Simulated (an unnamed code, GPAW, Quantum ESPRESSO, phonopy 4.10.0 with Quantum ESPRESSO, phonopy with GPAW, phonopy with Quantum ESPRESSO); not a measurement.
**CdAgCl3 (Pm-3m): modes at Γ in several programs**

Is this structure of CdAgCl3 (Pm-3m) stable at the zone centre, and do the programs agree?

Method: DFT LDA, plane waves, GBRV ultrasoft pseudopotentials (first level), in Quantum ESPRESSO 7.5.

The structure was built from a prototype and need not be the compound's stable phase.

### 1. The starting structure

Symmetry: Pm-3m, No. 221, cubic system. The conventional cell has a = 5.410 Å, b = 5.410 Å, c = 5.410 Å, α = 90.00°, β = 90.00°, γ = 90.00°. Nearest to Ag lie 12 Cl at 3.83 Å. Nearest to Cd lie 6 Cl at 2.70 Å. Cl has 2 Cd at 2.70 Å nearest. Farther neighbours and most contacts between anions are not listed.

### 2. A first look

A cheap run with smearing and empty bands tells whether the crystal has a gap, which sets the smearing width and the k meshes later on.

This step: DFT LDA, scalar-relativistic, plane waves, PAW; PAW set soft_1 (unnamed code).

File input.yaml:

```yaml
crystal:
  lattice:
    - [5.4096, 0.0, 0.0]
    - [0.0, 5.4096, 0.0]
    - [0.0, 0.0, 5.4096]
  atoms:
    - { symbol: Ag, position: [0.0, 0.0, 0.0] }
    - { symbol: Cd, position: [0.5, 0.5, 0.5] }
    - { symbol: Cl, position: [0.5, 0.5, 0.0] }
    - { symbol: Cl, position: [0.5, 0.0, 0.5] }
    - { symbol: Cl, position: [0.0, 0.5, 0.5] }
kpoints:
  mp_grid: { grid: [4, 4, 4] }
hamiltonian:
  xc: lda
  pseudopotentials: { kind: paw, paw: { folder: soft_1 }, xc_functional: pbe }
scf:
  occupations: { method: gaussian, width: 0.1 }
output:
  forces: true
  stress: true
  eigenvalues: true
```

Command:

```
$ dft run input.yaml --threads 4 --pin off --max-ram 9216MiB --backend cpu --events-out ev --progress --plain --runs-dir out
```

Numbers of over 12 decimals in the logs are rounded to 6 here.

The program printed:

```text
Engine: dft, aarch64-unknown-linux-gnu
Pseudopotentials: kind: paw
Pseudopotential: Ag, paw, valence charge 19, recommended cutoff 420 eV (normal), soft_1/Ag.paw
Pseudopotential: Cd, paw, valence charge 20, recommended cutoff 420 eV (normal), soft_1/Cd.paw
Pseudopotential: Cl, paw, valence charge 7, recommended cutoff 420 eV (normal), soft_1/Cl.paw
Functional definition: SPW92
  exchange = slater_x
  correlation = pw_c
Crystal: 5 atoms, lattice volume = 158.305 Å³
Basis set: ecut = 420 eV, 3071 PW (Γ)
Bands: 36, of which v1, the nominal top of the filled ones, is band 30 counted from 1 (29 counted from 0)
Symmetry: 48 space group operations
Space group: Pm-3m (ITA 221), of the structure as read, at distance tolerance 5.4e-5 Å
k-points: 10 of 64
Non-local potential: Ag, projectors of the file, l = 0: 3, l = 1: 2, l = 2: 2, l = 3: 1
Non-local potential: Cd, projectors of the file, l = 0: 3, l = 1: 2, l = 2: 2, l = 3: 1
[...]
--- Forces (eV/Å), atoms counted from 1 ---
  atom   1  Ag    -0.00000000    -0.00000000     0.00000000
  atom   2  Cd     0.00000000    -0.00000000     0.00000000
  atom   3  Cl    -0.00000000    -0.00000000    -0.00000000
  atom   4  Cl     0.00000000     0.00000000     0.00000000
  atom   5  Cl     0.00000000     0.00000000     0.00000000
  max |Σ_I F_I| component: 1.55e-28 eV/Å
--- Stress (GPa, compression-positive) ---
       -6.479378       0.000000      -0.000000
        0.000000      -6.479378       0.000000
       -0.000000       0.000000      -6.479378
  P = ⅓ Tr σ = -6.4794 GPa (-64.794 kbar)
--- Band table (eV; the first three rows and the last of 10) ---
  k-point 0: bands = [... 26 lower, 1.2857, 1.3286, 1.3286, 1.3286, 2.8699, 3.3519, 9.6065, 9.6065, ... 1 higher]
  k-point 1: bands = [... 26 lower, 1.2168, 1.2819, 1.3584, 1.3584, 3.6298, 4.2139, 8.0751, 9.1582, ... 1 higher]
  k-point 2: bands = [... 26 lower, 1.1142, 1.2783, 1.4074, 1.4074, 4.2153, 5.5086, 7.1127, 8.8574, ... 1 higher]
  k-point 9: bands = [... 26 lower, 1.7461, 1.7811, 1.7811, 1.7811, 3.5341, 7.9632, 7.9632, 7.9632, ... 1 higher]
[key lines of the parts left out:]
SCF converged after 9 iterations
Free energy (F): -18709.251916 eV
Fermi energy:    2.342685 eV
```

It took 1.3 s on 4 threads of Arm Neoverse V1, shared host; peak memory 0.43 GiB.

Worked out from the results:

```
pressure          : -6.479 GPa
gap on the k-mesh : 1.070 eV
volume per atom   : 31.66 Å³
```

A gap of 1.1 eV opens on this mesh, so the crystal is taken as an insulator; the start stands at -6.5 GPa.

### 3. Relaxing the cell, Quantum ESPRESSO LDA

A level has its own equilibrium cell, which is sought here; levels that aren't relaxed below take the first one's cell. Plane waves with GBRV ultrasoft potentials: the basis doesn't move with the atoms and converges with the cutoff.

This step: DFT LDA, plane waves, GBRV ultrasoft pseudopotentials (Quantum ESPRESSO 7.5).

File relax.py:

```python
import os
import numpy as np
from ase.io import read, write
from ase.calculators.espresso import Espresso, EspressoProfile
from ase.constraints import FixSymmetry
from ase.optimize import BFGS
from ase.filters import FrechetCellFilter

def calculator(label):
    return Espresso(profile=EspressoProfile(command='mpirun -n 4 pw.x -nk 4', pseudo_dir=os.path.abspath('pseudo')), directory=label,
                    pseudopotentials={'Ag': 'Ag.upf', 'Cd': 'Cd.upf', 'Cl': 'Cl.upf'}, kpts=(4, 4, 4),
                    input_data=dict(ecutwfc=54.0, ecutrho=324.0, occupations='smearing', smearing='gaussian', degauss=0.002, conv_thr=1e-10,
                                    mixing_beta=0.7, electron_maxstep=200, tprnfor=True, tstress=True, disk_io='none'))

atoms = read('POSCAR')
atoms.set_constraint(FixSymmetry(atoms, symprec=1e-3))
atoms.calc = calculator('relax')
opt = BFGS(FrechetCellFilter(atoms), trajectory='relax.traj')
if not opt.run(fmax=0.002, steps=80):
    raise RuntimeError('relaxation not converged')
print('cell', atoms.cell.cellpar().round(4), 'volume per atom', round(atoms.get_volume() / len(atoms), 4))
```

File POSCAR:

```
Ag Cd Cl
 1.0000000000000000
     5.4096000000000002    0.0000000000000000    0.0000000000000000
     0.0000000000000000    5.4096000000000002    0.0000000000000000
     0.0000000000000000    0.0000000000000000    5.4096000000000002
 Ag  Cd  Cl 
   1   1   3
Direct
  0.0000000000000000  0.0000000000000000  0.0000000000000000
  0.5000000000000000  0.5000000000000000  0.5000000000000000
  0.5000000000000000  0.5000000000000000  0.0000000000000000
  0.5000000000000000  0.0000000000000000  0.5000000000000000
  0.0000000000000000  0.5000000000000000  0.5000000000000000
```

Command:

```
$ python relax.py
```

The program printed:

```text
[clock times left out]
Step          Energy          fmax
BFGS:    0    -6941.098361        1.316864
BFGS:    1    -6941.168654        1.279462
BFGS:    2    -6941.762863        0.771324
BFGS:    3    -6941.982688        0.020101
BFGS:    4    -6941.981766        0.004215
BFGS:    5    -6941.981799        0.000135
cell [ 4.9705  4.9705  4.9705 90.     90.     90.    ] volume per atom 24.5607
```

The steps of the relaxation:

```csv
step,energy less that of the first step (eV),volume (Å³)
1,0.0000,158.31
2,-0.0703,156.53
3,-0.6645,138.83
4,-0.8843,123.13
5,-0.8834,122.73
6,-0.8834,122.80
```

```csv
"conventional cell, symmetrised",before,after,change
a (Å),5.410,4.971,-8.1 %
b (Å),5.410,4.971,-8.1 %
c (Å),5.410,4.971,-8.1 %
volume (Å³/atom),31.66,24.56,-22.4 %
```

The relaxed structure:

```xyz
5
Lattice="4.9705 0.0000 0.0000 0.0000 4.9705 0.0000 0.0000 0.0000 4.9705" Properties=species:S:1:pos:R:3 pbc="T T T"
Ag    0.0000    0.0000    0.0000
Cd    2.4853    2.4853    2.4853
Cl    2.4853    2.4853    0.0000
Cl    2.4853    0.0000    2.4853
Cl    0.0000    2.4853    2.4853
```

Numbers from this step:

* volume per atom: 24.56 Å³

The cutoff is raised for this step, since the stress converges more slowly than the forces and a low one would shrink the cell.

### 4. Forces on displaced atoms, Quantum ESPRESSO LDA (own cell)

At the zone centre all cells move alike, so single atoms of the unit cell are moved, by 0.02 Å along the few directions that symmetry leaves unlike.

File forces.py:

```python
import os
import numpy as np
from ase.io import read, write
from ase.calculators.espresso import Espresso, EspressoProfile
from glob import glob

def calculator(label):
    return Espresso(profile=EspressoProfile(command='mpirun -n 4 pw.x -nk 4', pseudo_dir=os.path.abspath('pseudo')), directory=label,
                    pseudopotentials={'Ag': 'Ag.upf', 'Cd': 'Cd.upf', 'Cl': 'Cl.upf'}, kpts=(4, 4, 4),
                    input_data=dict(ecutwfc=40.0, ecutrho=240.0, occupations='smearing', smearing='gaussian', degauss=0.002, conv_thr=1e-10,
                                    mixing_beta=0.7, electron_maxstep=200, tprnfor=True, tstress=False, disk_io='none'))

forces = []
for name in sorted(glob('POSCAR-*')):
    atoms = read(name, format='vasp')
    atoms.calc = calculator(name.replace('POSCAR', 'disp'))
    forces.append(atoms.get_forces())
    print(name, 'energy', round(atoms.get_potential_energy(), 6), 'eV  largest force', round(float(abs(forces[-1]).max()), 5), 'eV/A', flush=True)
np.save('forces.npy', np.array(forces))
```

File POSCAR:

```
Ag Cd Cl
 1.0000000000000000
     4.9705370999999987    0.0000000000000000    0.0000000000000000
     0.0000000000000000    4.9705370999999987    0.0000000000000000
     0.0000000000000000    0.0000000000000000    4.9705370999999987
 Ag  Cd  Cl 
   1   1   3
Direct
  0.0000000000000000  0.0000000000000000  0.0000000000000000
  0.5000000000000000  0.5000000000000000  0.5000000000000000
  0.5000000000000000  0.5000000000000000  0.0000000000000000
  0.5000000000000000  0.0000000000000000  0.5000000000000000
  0.0000000000000000  0.5000000000000000  0.5000000000000000
```

File displace.py:

```python
import phonopy
from phonopy.interface.calculator import read_crystal_structure, write_supercells_with_displacements

cell, info = read_crystal_structure('POSCAR', interface_mode='vasp')
ph = phonopy.Phonopy(cell, supercell_matrix=[1, 1, 1], primitive_matrix='P')
ph.generate_displacements(distance=0.02)
write_supercells_with_displacements('vasp', ph.supercell, ph.supercells_with_displacements)
ph.save('phonopy_disp.yaml')
print(len(ph.supercells_with_displacements), 'displaced supercells of', len(ph.supercell), 'atoms')
```

Command:

```
$ python displace.py
$ python forces.py
```

The program printed:

```text
POSCAR-001 energy -6941.907246 eV  largest force 0.0321 eV/A
POSCAR-002 energy -6941.905411 eV  largest force 0.17252 eV/A
POSCAR-003 energy -6941.905779 eV  largest force 0.16346 eV/A
```

The largest force components lie between 0.032 and 0.17 eV/Å. The forces are taken at 40 Ry, well under the cutoff of the relaxation, so they carry a larger basis error.

### 5. From forces to phonons, Quantum ESPRESSO LDA (own cell)

Forces over shifts give the constants, symmetry fills in the rest, and the drift of the forces is removed so that the acoustic modes vanish at Γ.

File phonons.py:

```python
import numpy as np
import phonopy

ph = phonopy.load('phonopy_disp.yaml', produce_fc=False, is_nac=False)
f = np.load('forces.npy')
ph.forces = f - f.mean(axis=1, keepdims=True)
ph.produce_force_constants()
ph.symmetrize_force_constants()
ph.run_qpoints([[0, 0, 0]])
print('THz', np.round(ph.qpoints.frequencies[0], 3))
ph.set_irreps([0, 0, 0], degeneracy_tolerance=0.05)
ph.show_irreps()
```

Command:

```
$ python phonons.py
```

The program printed:

```text
THz [-3.117 -3.117 -3.117 -3.092 -3.092 -3.092 -0.    -0.    -0.     1.331
  1.331  1.331  9.798  9.798  9.798]

-------------------------------
  Irreducible representations
-------------------------------
q-point: [0. 0. 0.]
Point group: m-3m
Point group at q-point: m-3m

Original rotation matrices:

     1         2         3         4         5         6
 --------  --------  --------  --------  --------  --------
  1  0  0  -1  0  0   0 -1  0   0  1  0  -1  0  0   1  0  0
  0  1  0   0 -1  0   1  0  0  -1  0  0   0 -1  0   0  1  0
  0  0  1   0  0 -1   0  0  1   0  0 -1   0  0  1   0  0 -1

     7         8         9        10        11        12
 --------  --------  --------  --------  --------  --------
  0  1  0   0 -1  0   1  0  0  -1  0  0   0 -1  0   0  1  0
 -1  0  0   1  0  0   0 -1  0   0  1  0  -1  0  0   1  0  0
  0  0  1   0  0 -1   0  0 -1   0  0  1   0  0 -1   0  0  1

    13        14        15        16        17        18
 --------  --------  --------  --------  --------  --------
 -1  0  0   1  0  0   0  1  0   0 -1  0   0  0  1   0  0 -1
  0  1  0   0 -1  0   1  0  0  -1  0  0   1  0  0  -1  0  0
  0  0 -1   0  0  1   0  0 -1   0  0  1   0  1  0   0 -1  0

    19        20        21        22        23        24
 --------  --------  --------  --------  --------  --------
  0  0  1   0  0 -1   0  0  1   0  0 -1   0  0  1   0  0 -1
  0 -1  0   0  1  0  -1  0  0   1  0  0   0  1  0   0 -1  0
  1  0  0  -1  0  0   0 -1  0   0  1  0  -1  0  0   1  0  0

    25        26        27        28        29        30
 --------  --------  --------  --------  --------  --------
  0  0 -1   0  0  1   0  0 -1   0  0  1   0  0 -1   0  0  1
  1  0  0  -1  0  0   0 -1  0   0  1  0  -1  0  0   1  0  0
  0 -1  0   0  1  0  -1  0  0   1  0  0   0  1  0   0 -1  0

    31        32        33        34        35        36
 --------  --------  --------  --------  --------  --------
  0  0 -1   0  0  1   0  1  0   0 -1  0   1  0  0  -1  0  0
[...]
37        38        39        40        41        42
 --------  --------  --------  --------  --------  --------
[...]
43        44        45        46        47        48
 --------  --------  --------  --------  --------  --------
[...]
Transformation matrix:

 1.000  0.000  0.000
 0.000  1.000  0.000
 0.000  0.000  1.000

Rotation matrices after transformation matrix:

     E         i        C4        S4       C4^2       sgh
 --------  --------  --------  --------  --------  --------
[...]
C4        S4       C4^2       sgh       C2        sgd
 --------  --------  --------  --------  --------  --------
[...]
C4^2       sgh       C2        sgd       C3        S6
 --------  --------  --------  --------  --------  --------
[...]
C2        sgd       C3        S6        C4        S4
 --------  --------  --------  --------  --------  --------
[...]
C3        S6        C2        sgd       C3        S6
 --------  --------  --------  --------  --------  --------
[...]
C4        S4        C3        S6        C4        S4
 --------  --------  --------  --------  --------  --------
[...]
0  1  0   0 -1  0   0  0  1   0  0 -1   0  0  1   0  0 -1
  1  0  0  -1  0  0   1  0  0  -1  0  0   0 -1  0   0  1  0

    C3        S6        C2        sgd       C3        S6
 --------  --------  --------  --------  --------  --------
  0 -1  0   0  1  0  -1  0  0   1  0  0   0 -1  0   0  1  0
  0  0  1   0  0 -1   0  0  1   0  0 -1   0  0 -1   0  0  1
 -1  0  0   1  0  0   0  1  0   0 -1  0   1  0  0  -1  0  0

    C2        sgd       C3        S6        C4        S4
 --------  --------  --------  --------  --------  --------
 -1  0  0   1  0  0   0  1  0   0 -1  0   1  0  0  -1  0  0
  0  0 -1   0  0  1   0  0 -1   0  0  1   0  0 -1   0  0  1
  0 -1  0   0  1  0  -1  0  0   1  0  0   0  1  0   0 -1  0

Character table:

  1 (  -3.117): Not found. Try adjusting tolerance value in IRREPS.
    ( 6,   0.0) ( 6, 180.0) ( 0,   0.0) ( 0,   0.0) ( 2, 180.0) ( 2,   0.0)
    ( 0,   0.0) ( 0,   0.0) ( 2, 180.0) ( 2,   0.0) ( 0,   0.0) ( 0,   0.0)
    ( 2, 180.0) ( 2,   0.0) ( 0,   0.0) ( 0,   0.0) ( 0,   0.0) ( 0,   0.0)
    ( 0,   0.0) ( 0,   0.0) ( 0,   0.0) ( 0,   0.0) ( 0,   0.0) ( 0,   0.0)
    ( 0,   0.0) ( 0,   0.0) ( 0,   0.0) ( 0,   0.0) ( 0,   0.0) ( 0,   0.0)
    ( 0,   0.0) ( 0,   0.0) ( 0,   0.0) ( 0,   0.0) ( 0,   0.0) ( 0,   0.0)
    ( 0,   0.0) ( 0,   0.0) ( 0,   0.0) ( 0,   0.0) ( 0,   0.0) ( 0,   0.0)
    ( 0,   0.0) ( 0,   0.0) ( 0,   0.0) ( 0,   0.0) ( 0,   0.0) ( 0,   0.0)

  7 (  -0.000): T1u
    ( 3,   0.0) ( 3, 180.0) ( 1,   0.0) ( 1, 180.0) ( 1, 180.0) ( 1,   0.0)
    ( 1,   0.0) ( 1, 180.0) ( 1, 180.0) ( 1,   0.0) ( 1, 180.0) ( 1,   0.0)
    ( 1, 180.0) ( 1,   0.0) ( 1, 180.0) ( 1,   0.0) ( 0,   0.0) ( 0,   0.0)
    ( 1, 180.0) ( 1,   0.0) ( 0,   0.0) ( 0,   0.0) ( 1,   0.0) ( 1, 180.0)
    ( 0,   0.0) ( 0,   0.0) ( 1, 180.0) ( 1,   0.0) ( 0,   0.0) ( 0,   0.0)
    ( 1,   0.0) ( 1, 180.0) ( 0,   0.0) ( 0,   0.0) ( 1,   0.0) ( 1, 180.0)
    ( 0,   0.0) ( 0,   0.0) ( 1, 180.0) ( 1,   0.0) ( 0,   0.0) ( 0,   0.0)
    ( 1, 180.0) ( 1,   0.0) ( 0,   0.0) ( 0,   0.0) ( 1,   0.0) ( 1, 180.0)

 10 (   1.331): T1u
[...]
13 (   9.798): T1u
    ( 3,   0.0) ( 3, 180.0) ( 1,   0.0) ( 1, 180.0) ( 1, 180.0) ( 1,   0.0)
    ( 1,   0.0) ( 1, 180.0) ( 1, 180.0) ( 1,   0.0) ( 1, 180.0) ( 1,   0.0)
    ( 1, 180.0) ( 1,   0.0) ( 1, 180.0) ( 1,   0.0) ( 0,   0.0) ( 0,   0.0)
    ( 1, 180.0) ( 1,   0.0) ( 0,   0.0) ( 0,   0.0) ( 1,   0.0) ( 1, 180.0)
    ( 0,   0.0) ( 0,   0.0) ( 1, 180.0) ( 1,   0.0) ( 0,   0.0) ( 0,   0.0)
    ( 1,   0.0) ( 1, 180.0) ( 0,   0.0) ( 0,   0.0) ( 1,   0.0) ( 1, 180.0)
    ( 0,   0.0) ( 0,   0.0) ( 1, 180.0) ( 1,   0.0) ( 0,   0.0) ( 0,   0.0)
    ( 1, 180.0) ( 1,   0.0) ( 0,   0.0) ( 0,   0.0) ( 1,   0.0) ( 1, 180.0)
```

Worked out from the results:

| Item | Value |
| --- | --- |
| highest optical zone-centre mode (no LO-TO term) | 326.8 cm⁻¹ |
| lowest optical zone-centre mode | -104.0 cm⁻¹ |

No LO-TO term; unit eigenvectors of the mass-weighted matrix. Modes at Γ, with each element's share of the kinetic energy (negative means imaginary):

```csv
mode,frequency (cm⁻¹),Ag %,Cd %,Cl %
1,-104.0,42,0,58
2,-104.0,42,0,58
3,-104.0,42,0,58
4,-103.2,0,0,100
5,-103.2,0,0,100
6,-103.2,0,0,100
7,0.0,33,34,33
8,0.0,33,34,33
9,0.0,33,34,33
10,44.4,25,51,24
11,44.4,25,51,24
12,44.4,25,51,24
13,326.8,0,15,85
14,326.8,0,15,85
15,326.8,0,15,85
```

Displacements in mode 2 (-104.0 cm⁻¹), the largest set to 1:
```
Ag1  0.70 -0.01  0.04
Cd2  0.02  0.00  0.00
Cl3 -1.00  0.01 -0.01
Cl4 -1.00  0.00 -0.06
Cl5 -0.20  0.01 -0.06
```

Displacements in mode 6 (-103.2 cm⁻¹), the largest set to 1:
```
Ag1  0.00  0.00  0.00
Cd2  0.00  0.00  0.00
Cl3  0.08 -0.16  0.00
Cl4 -0.08  0.00 -1.00
Cl5  0.00  0.16  1.00
```

The lowest optical mode at Γ is imaginary, 104i cm⁻¹.

### 6. Forces on displaced atoms, GPAW LDA

Plane waves don't move with the atoms and converge with the cutoff; the PAW setups add fixed atomic parts.

This step: DFT LDA, scalar-relativistic, plane waves, GPAW PAW setups (GPAW 26.7.0).

File forces.py:

```python
import os
import numpy as np
from ase.io import read, write
from gpaw import GPAW, PW, FermiDirac
from glob import glob
from ase.parallel import parprint, world

def calculator(label):
    return GPAW(mode=PW(600), xc='LDA', kpts={'size': (6, 6, 6), 'gamma': True}, occupations=FermiDirac(0.01),
                convergence={'forces': 1e-4, 'density': 1e-7}, maxiter=200, txt=label + '.txt')

forces = []
for name in sorted(glob('POSCAR-*')):
    atoms = read(name, format='vasp')
    atoms.calc = calculator(name.replace('POSCAR', 'disp'))
    forces.append(atoms.get_forces())
    parprint(name, 'energy', round(atoms.get_potential_energy(), 6), 'eV  largest force', round(float(abs(forces[-1]).max()), 5), 'eV/A', flush=True)
if world.rank == 0:
    np.save('forces.npy', np.array(forces))
```

POSCAR is that of step 4.

displace.py is that of step 4.

Command:

```
$ python displace.py
$ mpirun -n 4 gpaw python forces.py
```

The program printed:

```text
POSCAR-001 energy -14.307593 eV  largest force 0.03192 eV/A
POSCAR-002 energy -14.305938 eV  largest force 0.16519 eV/A
POSCAR-003 energy -14.306241 eV  largest force 0.15823 eV/A
```

Numbers from this step:

| Item | Value |
| --- | --- |
| net force left over, by displaced cell | 0, 1.00e-5, 0 eV/Å |

The largest force components lie between 0.032 and 0.17 eV/Å.

(Continued in part 2 of 2.)

[Host names and launcher messages were left out of these logs when they were recorded.]

[Logs are printed without paths, hosts, clocks, repeated set-up lines and the standing remarks that a program may print on its own settings, such as how far it seeks lower states.]

[Hosts, paths, dates, database ids (printed as entryN), source tags and the programs' standing remarks are cut or masked in the printed files.]
